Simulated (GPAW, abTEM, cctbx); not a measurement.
## ZnNi3C: the scripts behind a bonding study

Short scripts, each with its output. The structure was built from the perovskite structure type, with a starting volume within about 10 % of a database entry's, and then relaxed; it need not be the stable form.

## 1. Build the all-electron density and subtract free atoms

```text
cell
1.0
     3.784198840    0.000000000    0.000000000
     0.000000000    3.784198840    0.000000000
     0.000000000    0.000000000    3.784198840
Zn Ni C
1 3 1
Direct
0.000000000 0.000000000 0.000000000
0.000000000 0.500000000 0.500000000
0.500000000 0.000000000 0.500000000
0.500000000 0.500000000 0.000000000
0.500000000 0.500000000 0.500000000
```

```python
import numpy as np
from ase.io import read
from ase.units import Bohr
from gpaw import GPAW, PW, FermiDirac
from gpaw.calculator import GPAW as OldGPAW
from gpaw.mpi import serial_comm, world
from scipy.special import erfc
from scipy.spatial import cKDTree

atoms = read("cell.vasp")
atoms.set_initial_magnetic_moments([0, 1.5, 1.5, 1.5, 0])
atoms.calc = GPAW(mode=PW(550), xc="PBE", kpts={"size": (6, 6, 6), "gamma": True},
                 occupations=FermiDirac(0.1), maxiter=120, symmetry={"tolerance": 1e-5}, txt="scf.txt")
atoms.get_potential_energy()
rho = atoms.calc.get_all_electron_density(gridrefinement=2)
moments = atoms.get_magnetic_moments() if atoms.calc.get_number_of_spins() == 2 else np.zeros(len(atoms))
total = atoms.get_magnetic_moment() if moments.any() else 0.0
if world.rank == 0:
    free = OldGPAW(mode=PW(550), xc="PBE", txt=None, communicator=serial_comm)
    neutral = atoms.copy()
    neutral.set_initial_magnetic_moments(None)
    free.initialize(neutral)
    free.set_positions(neutral)
    drho = rho - free.get_all_electron_density(gridrefinement=2)
    # GPAW starts from confined atoms: exchange their smooth part for that of the datasets' free atoms
    h = np.stack(np.meshgrid(*[np.fft.fftfreq(n, 1 / n) for n in drho.shape], indexing="ij"), -1)
    gabs = np.linalg.norm(h @ atoms.cell.reciprocal(), axis=-1)
    tails = np.fft.fftn(free.get_pseudo_density(gridrefinement=2))
    g, form, v0 = np.linspace(0, gabs.max(), 1500), {}, 0
    for e in set(atoms.symbols):
        idx = atoms.symbols.search(e)
        d = free.setups[idx[0]].data
        r, w = d.rgd.r_g * Bohr, d.rgd.r_g**2 * d.rgd.dr_g
        j0 = np.sinc(2 * g[:, None] * r)
        smooth = sum(f * p**2 for f, p in zip(d.f_j, d.phit_jg)) + np.sqrt(4 * np.pi) * d.nct_g
        full = sum(f * p**2 for f, p in zip(d.f_j, d.phi_jg)) + np.sqrt(4 * np.pi) * d.nc_g
        phase = sum(np.exp(-2j * np.pi * h @ s) for s in atoms.get_scaled_positions()[idx])
        tails -= np.interp(gabs, g, j0 @ (smooth * w)) * phase * drho.size / atoms.get_volume()
        form[e] = j0 @ (full * w)
        v0 += 2 * np.pi / 3 * 14.3996 * (full * w * r**2).sum() * len(idx)  # V A^3
    tails *= 0.5 * erfc((gabs - 1.8) / 0.25)  # the tails differ at long wavelengths alone
    drho += np.fft.ifftn(tails).real  # crystal minus superposed spherical free atoms
    np.save("drho.npy", drho)
    dv = atoms.get_volume() / drho.size
    print("grid", drho.shape, " electrons %.3f" % (rho.sum() * dv), " moved by bonding %.3f e" % (abs(drho).sum() * dv / 2))
    pts = np.indices(drho.shape).reshape(3, -1).T / drho.shape @ atoms.cell
    shifts = (np.indices((3, 3, 3)).reshape(3, -1).T - 1) @ atoms.cell
    images = (atoms.positions[None] + shifts[:, None]).reshape(-1, 3)
    dist, idx = cKDTree(images).query(pts, k=4)
    out = drho.ravel()[dist[:, 0] > 0.5]
    print("deformation density beyond 0.5 A of the nuclei: max %.3f, min %.3f e/A^3" % (out.max(), out.min()))
    tie = dist < dist[:, :1] + 1e-4
    q = -np.bincount((idx % len(atoms))[tie], (drho.ravel()[:, None] / tie.sum(1, keepdims=True) * tie)[tie], len(atoms)) * dv
    print("atom        x       y       z   Voronoi charge  moment")
    for a, s, c, m in zip(atoms, atoms.get_scaled_positions(), q, moments):
        print("%-2s%-3d %7.4f %7.4f %7.4f %10.3f %10.2f" % (a.symbol, a.index + 1, *s, c, m))
    np.savez("free.npz", g=g, **form)
    print("mean inner potential of superposed free atoms %.3f V" % (v0 / atoms.get_volume()))
    print("total magnetic moment %.3f muB" % total)
```

```console
$ OMP_NUM_THREADS=1 mpirun -n 4 gpaw python run.py > gpaw.log
```

```text
grid (42, 42, 42)  electrons 120.000  moved by bonding 0.749 e
deformation density beyond 0.5 A of the nuclei: max 0.167, min -0.229 e/A^3
atom        x       y       z   Voronoi charge  moment
Zn1    0.0000  0.0000  0.0000      0.354      -0.00
Ni2    0.0000  0.5000  0.5000     -0.020      -0.00
Ni3    0.5000  0.0000  0.5000     -0.020      -0.00
Ni4    0.5000  0.5000  0.0000     -0.020      -0.00
C 5    0.5000  0.5000  0.5000     -0.293       0.00
mean inner potential of superposed free atoms 24.093 V
total magnetic moment -0.000 muB
```

Time: 52 s on 4 cores of Arm Neoverse N1 (shared host), peak memory 0.85 GiB.

## 2. Fourier-transform the difference

```python
from cctbx import adptbx, crystal, miller, xray
from cctbx.eltbx import tiny_pse
import numpy as np

cs = crystal.symmetry(unit_cell=(3.7842, 3.7842, 3.7842, 90, 90, 90), space_group_symbol='Hall: -P 4 2 3')  # Pm-3m
atoms = [  # label, site, U (iso, or U11 U22 U33 U12 U13 U23 in A^2), occupancy
    ("Zn1", (0, 0, 0), 0.0000, 1),
    ("Ni1", (0, 0.5, 0.5), 0.0000, 1),
    ("C1", (0.5, 0.5, 0.5), 0.0000, 1),
]
xs = xray.structure(crystal_symmetry=cs)
for label, site, u, occ in atoms:
    u = adptbx.u_cif_as_u_star(cs.unit_cell(), u) if isinstance(u, tuple) else u
    xs.add_scatterer(xray.scatterer(label, site=site, u=u, occupancy=occ))
xs.scattering_type_registry(table="wk1995")
drho = np.load("drho.npy")
T = np.array([[1, 0, 0], [0, 1, 0], [0, 0, 1]])  # conventional axes in terms of the primitive ones
dF = np.fft.ifftn(drho) * 54.19034  # electrons a conventional cell, indexed by primitive hkl
ms = miller.build_set(cs, anomalous_flag=False, d_min=0.9).sort("resolution")
iam = ms.structure_factors_from_scatterers(xs, algorithm="direct").f_calc()
p1 = xs.expand_to_p1()
z = np.array([tiny_pse.table(sc.scattering_type).atomic_number() for sc in p1.scatterers()])
x = np.array(p1.sites_frac())
free = np.load("free.npz")
print("static structure factors of the conventional cell: F in electrons, V (Mott-Bethe) in volts")
print("   h  k  l      d  |F| table  |F| free   |F| DFT   change   |V| free  |V| DFT  change %")
for h, d, table in list(zip(ms.indices(), ms.d_spacings().data(), iam.data()))[:16]:
    df = dF[tuple(np.rint(np.linalg.solve(T, h)).astype(int))]
    phase = np.exp(2j * np.pi * x @ h)
    f = sum(np.interp(1 / d, free["g"], free[sc.scattering_type]) * p for sc, p in zip(p1.scatterers(), phase))
    fz = (z * phase).sum()
    c = 14.3996 * d * d / (np.pi * cs.unit_cell().volume())
    v0, v1 = abs(fz - f) * c, abs(fz - f - df) * c
    print("%4d%3d%3d %7.4f %9.3f %9.3f %9.3f %8.3f %9.3f %8.3f %8s" % (h + (d, abs(table), abs(f), abs(f + df), abs(f + df) - abs(f), v0, v1, "%.1f" % (100 * (v1 / v0 - 1)) if v0 > 0.02 else "-")))
```

```console
$ python run.py
```

```text
static structure factors of the conventional cell: F in electrons, V (Mott-Bethe) in volts
   h  k  l      d  |F| table  |F| free   |F| DFT   change   |V| free  |V| DFT  change %
   0  1  0  3.7842     2.452     2.439     2.909    0.470     1.891    1.321    -30.1
   0  1  1  2.6758     5.880     5.887     5.836   -0.051     1.280    1.311      2.4
   1  1  1  2.1848    83.454    83.003    82.943   -0.060    10.093   10.117      0.2
   0  2  0  1.8921    84.512    84.012    84.142    0.131    10.898   10.858     -0.4
   0  2  1  1.6923     0.496     0.528     0.631    0.103     0.841    0.816     -3.0
   1  2  1  1.5449     4.324     4.303     4.350    0.047     0.746    0.737     -1.3
   0  2  2  1.3379    69.344    69.074    69.148    0.074     7.710    7.699     -0.1
   1  2  2  1.2614     0.109     0.146     0.163    0.018     0.519    0.516     -0.5
   0  3  0  1.2614     0.109     0.146     0.063   -0.083     0.519    0.547      5.4
   0  3  1  1.1967     3.687     3.670     3.568   -0.102     0.524    0.537      2.4
   1  3  1  1.1410    57.957    57.824    57.905    0.082     5.525    5.516     -0.2
   2  2  2  1.0924    59.463    59.377    59.409    0.031     6.119    6.116     -0.1
   0  3  2  1.0495     0.071     0.095     0.057   -0.038     0.364    0.378      3.9
   1  3  2  1.0114     3.305     3.293     3.286   -0.007     0.407    0.408      0.2
   0  4  0  0.9461    52.452    52.452    52.468    0.016     5.113    5.112     -0.0
   2  3  2  0.9178     0.131     0.146     0.051   -0.095     0.275    0.281      2.5
```

Time: 0.8 s on 1 core of Arm Neoverse N1 (shared host), peak memory 0.07 GiB.

## 3. Propagate a plane wave with and without the bonding term

```python
import abtem
import numpy as np
from ase.build import make_supercell
from ase.io import read

abtem.config.set({"dask.lazy": False, "fft": "fftw", "diagnostics.progress_bar": False})
M = [[0, -1, 0], [1, 0, 0], [0, 0, 1]]  # rows: x, y and beam direction in the primitive cell's axes
unit = make_supercell(read("cell.vasp"), M)
unit.set_cell(list(unit.cell.lengths()) + [90, 90, 90], scale_atoms=True)
unit.positions[:, 2] += 0.4730  # keeps atomic planes off the slice boundaries
unit.wrap()
slab = unit * (2, 2, 108)
print(slab.get_chemical_formula(), "| box %.2f x %.2f x %.2f A" % tuple(slab.cell.lengths()))

# change of the potential by bonding, from the DFT deformation density (Poisson's equation term by term)
drho = np.load("drho.npy")
prim = read("cell.vasp")
h = np.stack(np.meshgrid(*[np.fft.fftfreq(n, 1 / n) for n in drho.shape], indexing="ij"), -1).reshape(-1, 3).astype(int)
g2 = ((h @ prim.cell.reciprocal()) ** 2).sum(1)
keep = (g2 > 0) & (g2 < 2.5**2)
shape = (109, 109, 24)
vg = np.zeros(shape, complex)
hm = h[keep] @ np.array(M).T
move = np.exp(-2j * np.pi * hm[:, 2] * (0.4730 / unit.cell[2, 2] - 0.5 / shape[2]))  # the same shift, sampled at mid-points
vg[tuple(hm.T % np.array(shape)[:, None])] = -14.3996 / np.pi * (np.fft.fftn(drho).ravel() / drho.size)[keep] / g2[keep] * move
dV = np.fft.ifftn(vg).real * vg.size
dV = dV.reshape(109, 109, 4, 6).mean(3) * unit.cell[2, 2] / 4  # V A, projected in each slice
dV = np.tile(dV.transpose(2, 0, 1), (108, 2, 2))


def build(atoms):
    p = abtem.Potential(atoms, gpts=(218, 218), slice_thickness=[slab.cell[2, 2] / 432] * 432,
                        parametrization="lobato", projection="infinite", exit_planes=36).build()
    p.array[:] += BONDING * dV
    return p


sigmas = {'Zn': 0.071, 'Ni': 0.072, 'C': 0.088}  # r.m.s. displacement along each axis, A
u = np.array([sigmas[s] for s in slab.symbols])[:, None]
rng = np.random.default_rng(239)


def potentials():
    for _ in range(3):  # frozen phonons, one configuration at a time
        atoms = slab.copy()
        atoms.positions += u * rng.standard_normal((len(atoms), 3))
        atoms.wrap()
        yield build(atoms)


for label, BONDING in (("IAM", 0.0), ("DFT", 1.0)):
    print("=====", label)
    rng = np.random.default_rng(239)  # the same displacements for both
    potential = build(slab)
    print("grid", potential.gpts, "slices", potential.num_slices)
    thickness = potential.exit_thicknesses
    wave = abtem.PlaneWave(energy=300000)
    dp = np.mean([wave.multislice(p).diffraction_patterns(max_angle="valid").array for p in potentials()], axis=0)
    hkl = [(0, 0, 0), (1, 0, 0), (1, 1, 0), (2, 0, 0), (2, 1, 0), (2, 2, 0), (3, 0, 0)]
    nx, ny = dp.shape[-2:]
    print("intensity of each beam, fraction of the incident wave")
    print("  t (A)" + "".join("%9s" % " ".join(map(str, h)) for h in hkl) + "  diffuse    total")
    grid = np.zeros((nx, ny), bool)
    grid[nx // 2 % 2::2, ny // 2 % 2::2] = True
    for t, a in list(zip(thickness, dp))[1:]:
        idx = [np.rint(np.array(M) @ np.linalg.solve([[1, 0, 0], [0, 1, 0], [0, 0, 1]], h)).astype(int) for h in hkl]
        print("%7.1f" % t + "".join("%9.5f" % a[nx // 2 + i[0] * 2, ny // 2 + i[1] * 2] for i in idx) + "%9.4f%9.4f" % (a[~grid].sum(), a.sum()))
```

```console
$ python run.py
```

```text
C432Ni1296Zn432 | box 7.57 x 7.57 x 408.69 A
===== IAM
grid (218, 218) slices 432
intensity of each beam, fraction of the incident wave
  t (A)    0 0 0    1 0 0    1 1 0    2 0 0    2 1 0    2 2 0    3 0 0  diffuse    total
   34.1  0.64300  0.00068  0.00032  0.04100  0.00054  0.02067  0.00052   0.0253   0.9989
   68.1  0.31741  0.00237  0.00302  0.07250  0.00359  0.03084  0.00201   0.0819   0.9960
  102.2  0.40474  0.01447  0.00962  0.04547  0.00221  0.01449  0.00038   0.1304   0.9934
  136.2  0.54926  0.01412  0.00444  0.02057  0.00049  0.00708  0.00158   0.1549   0.9920
  170.3  0.62115  0.00211  0.00109  0.00915  0.00415  0.00370  0.00189   0.1696   0.9910
  204.3  0.47854  0.00936  0.00389  0.02742  0.00464  0.01197  0.00066   0.1810   0.9901
  238.4  0.28478  0.01488  0.00200  0.04409  0.00398  0.02190  0.00051   0.2081   0.9886
  272.5  0.35357  0.02155  0.00203  0.02576  0.00461  0.01524  0.00077   0.2362   0.9868
  306.5  0.45984  0.02459  0.00112  0.00785  0.00402  0.00552  0.00108   0.2433   0.9859
  340.6  0.41038  0.01629  0.00016  0.01158  0.00837  0.00605  0.00279   0.2494   0.9852
  374.6  0.31904  0.02758  0.00274  0.01929  0.00660  0.00810  0.00227   0.2630   0.9840
  408.7  0.26453  0.04070  0.00394  0.02138  0.00326  0.00947  0.00113   0.2761   0.9828
===== DFT
grid (218, 218) slices 432
intensity of each beam, fraction of the incident wave
  t (A)    0 0 0    1 0 0    1 1 0    2 0 0    2 1 0    2 2 0    3 0 0  diffuse    total
   34.1  0.64466  0.00052  0.00034  0.04116  0.00038  0.02084  0.00035   0.0253   0.9989
   68.1  0.31439  0.00271  0.00308  0.07482  0.00262  0.03199  0.00143   0.0818   0.9960
  102.2  0.41932  0.00993  0.00992  0.04637  0.00213  0.01453  0.00041   0.1306   0.9934
  136.2  0.57950  0.00832  0.00489  0.01984  0.00073  0.00628  0.00140   0.1549   0.9920
  170.3  0.63436  0.00016  0.00083  0.01165  0.00280  0.00442  0.00151   0.1689   0.9910
  204.3  0.50094  0.00505  0.00382  0.02958  0.00340  0.01303  0.00057   0.1808   0.9902
  238.4  0.32245  0.00833  0.00218  0.04784  0.00117  0.02215  0.00015   0.2081   0.9886
  272.5  0.40298  0.00781  0.00196  0.03094  0.00243  0.01573  0.00049   0.2358   0.9868
  306.5  0.53678  0.00803  0.00111  0.01033  0.00223  0.00577  0.00076   0.2433   0.9860
  340.6  0.47937  0.00583  0.00017  0.01696  0.00382  0.00774  0.00137   0.2475   0.9853
  374.6  0.37042  0.01329  0.00180  0.02879  0.00273  0.01043  0.00110   0.2609   0.9842
  408.7  0.34304  0.02056  0.00336  0.02775  0.00096  0.01024  0.00054   0.2757   0.9829
```

Time: 79 s.

## 4. Rock the beam across one reflection

```python
import abtem
import numpy as np
from ase.build import make_supercell
from ase.io import read

abtem.config.set({"dask.lazy": False, "fft": "fftw", "diagnostics.progress_bar": False})
M = [[0, -1, 0], [1, 0, 0], [0, 0, 1]]  # rows: x, y and beam direction in the primitive cell's axes
unit = make_supercell(read("cell.vasp"), M)
unit.set_cell(list(unit.cell.lengths()) + [90, 90, 90], scale_atoms=True)
unit.positions[:, 2] += 0.9460  # keeps atomic planes off the slice boundaries
unit.wrap()
slab = unit * (1, 1, 132)
print(slab.get_chemical_formula(), "| box %.2f x %.2f x %.2f A" % tuple(slab.cell.lengths()))

# change of the potential by bonding, from the DFT deformation density (Poisson's equation term by term)
drho = np.load("drho.npy")
prim = read("cell.vasp")
h = np.stack(np.meshgrid(*[np.fft.fftfreq(n, 1 / n) for n in drho.shape], indexing="ij"), -1).reshape(-1, 3).astype(int)
g2 = ((h @ prim.cell.reciprocal()) ** 2).sum(1)
keep = (g2 > 0) & (g2 < 2.5**2)
shape = (85, 85, 22)
vg = np.zeros(shape, complex)
hm = h[keep] @ np.array(M).T
move = np.exp(-2j * np.pi * hm[:, 2] * (0.9460 / unit.cell[2, 2] - 0.5 / shape[2]))  # the same shift, sampled at mid-points
vg[tuple(hm.T % np.array(shape)[:, None])] = -14.3996 / np.pi * (np.fft.fftn(drho).ravel() / drho.size)[keep] / g2[keep] * move
dV = np.fft.ifftn(vg).real * vg.size
dV = dV.reshape(85, 85, 2, 11).mean(3) * unit.cell[2, 2] / 2  # V A, projected in each slice
dV = np.tile(dV.transpose(2, 0, 1), (132, 1, 1))


def build(atoms):
    p = abtem.Potential(atoms, gpts=(85, 85), slice_thickness=[slab.cell[2, 2] / 264] * 264,
                        parametrization="lobato", projection="infinite", exit_planes=66).build()
    p.array[:] += BONDING * dV
    return p


def potentials():
    yield build(slab)  # atoms at rest


for label, BONDING in (("IAM", 0.0), ("DFT", 1.0)):
    print("=====", label)
    potential = build(slab)
    print("grid", potential.gpts, "slices", potential.num_slices)
    thickness = potential.exit_thicknesses
    h = np.array(M) @ np.linalg.solve(np.array([[1, 0, 0], [0, 1, 0], [0, 0, 1]]), [2, 0, 0])
    ix, iy = round(h[0]) * 1, round(h[1]) * 1
    gxy = h[:2] / unit.cell.lengths()[:2]
    along = gxy / np.hypot(*gxy)
    across = np.array([-along[1], along[0]])
    bragg = 500 * abtem.PlaneWave(energy=300000).wavelength * np.hypot(*gxy)
    print("Bragg angle %.3f mrad; beam tilted 37 mrad off the zone axis across the row" % bragg)
    print("dark-field intensity of 2 0 0 against tilt along the row, in Bragg angles")
    print("  t (A)" + "".join("%8.2f" % s for s in [0.2, 0.4, 0.6, 0.8, 1.0, 1.2, 1.4, 1.6, 1.8, 2.0, 2.2, 2.4, 2.6]))
    rows = []
    row = [(n * ix, n * iy) for n in range(-8, 9)]
    for s in [0.2, 0.4, 0.6, 0.8, 1.0, 1.2, 1.4, 1.6, 1.8, 2.0, 2.2, 2.4, 2.6]:
        tilt = -s * bragg * along + 37 * across
        dp = abtem.PlaneWave(energy=300000, tilt=tuple(tilt)).multislice(potential).diffraction_patterns(max_angle="valid").array
        rows.append(dp[:, dp.shape[1] // 2 + ix, dp.shape[2] // 2 + iy])
        if s == 1.0:
            cx, cy = dp.shape[1] // 2, dp.shape[2] // 2
            share = sum(dp[:, cx + i, cy + j] for i, j in row if abs(i) < cx and abs(j) < cy) / dp.sum(axis=(1, 2))
            total = dp.sum(axis=(1, 2))
    for t, a in list(zip(thickness, np.array(rows).T))[1:]:
        print("%7.1f" % t + "".join("%8.4f" % v for v in a))
    print("at the Bragg tilt, share in the row:", share[1:].round(3).tolist(), "total:", total[1:].round(3).tolist())
```

```console
$ python run.py
```

```text
C132Ni396Zn132 | box 3.78 x 3.78 x 499.51 A
===== IAM
grid (85, 85) slices 264
Bragg angle 5.203 mrad; beam tilted 37 mrad off the zone axis across the row
dark-field intensity of 2 0 0 against tilt along the row, in Bragg angles
  t (A)    0.20    0.40    0.60    0.80    1.00    1.20    1.40    1.60    1.80    2.00    2.20    2.40    2.60
  124.9  0.3523  0.4083  0.4427  0.4606  0.4654  0.4606  0.4427  0.4083  0.3523  0.2753  0.1911  0.1179  0.0686
  249.8  0.1437  0.3184  0.3807  0.3329  0.3004  0.3325  0.3802  0.3187  0.1441  0.0225  0.0086  0.0539  0.0615
  374.6  0.1607  0.0569  0.0472  0.1799  0.1760  0.1793  0.0473  0.0567  0.1605  0.1834  0.1090  0.0300  0.0127
  499.5  0.3012  0.2363  0.1669  0.0710  0.4057  0.0705  0.1671  0.2367  0.3012  0.0799  0.0277  0.0754  0.0617
at the Bragg tilt, share in the row: [0.7379999756813049, 0.492000013589859, 0.47200000286102295, 0.5210000276565552] total: [0.9980000257492065, 0.9980000257492065, 0.9980000257492065, 0.996999979019165]
===== DFT
grid (85, 85) slices 264
Bragg angle 5.203 mrad; beam tilted 37 mrad off the zone axis across the row
dark-field intensity of 2 0 0 against tilt along the row, in Bragg angles
  t (A)    0.20    0.40    0.60    0.80    1.00    1.20    1.40    1.60    1.80    2.00    2.20    2.40    2.60
  124.9  0.3599  0.4172  0.4525  0.4710  0.4760  0.4710  0.4525  0.4172  0.3598  0.2810  0.1949  0.1200  0.0696
  249.8  0.1528  0.3422  0.4130  0.3666  0.3344  0.3661  0.4125  0.3425  0.1532  0.0227  0.0078  0.0571  0.0669
  374.6  0.1678  0.0486  0.0377  0.1625  0.1523  0.1620  0.0378  0.0485  0.1677  0.2056  0.1276  0.0337  0.0097
  499.5  0.3611  0.3140  0.2136  0.0610  0.4251  0.0605  0.2137  0.3143  0.3612  0.0870  0.0293  0.0925  0.0649
at the Bragg tilt, share in the row: [0.7559999823570251, 0.5220000147819519, 0.49399998784065247, 0.5509999990463257] total: [0.9980000257492065, 0.9980000257492065, 0.9980000257492065, 0.9980000257492065]
```

Time: 20 s.

[Outputs are excerpts: Python notices, other lines and further rows are left out; steps that failed or that the build refused (PBEsol, TPSS) are not shown.]

[Logs are printed without paths, hosts, clocks, repeated set-up lines and the standing remarks that a program may print on its own settings, such as how far it seeks lower states.]
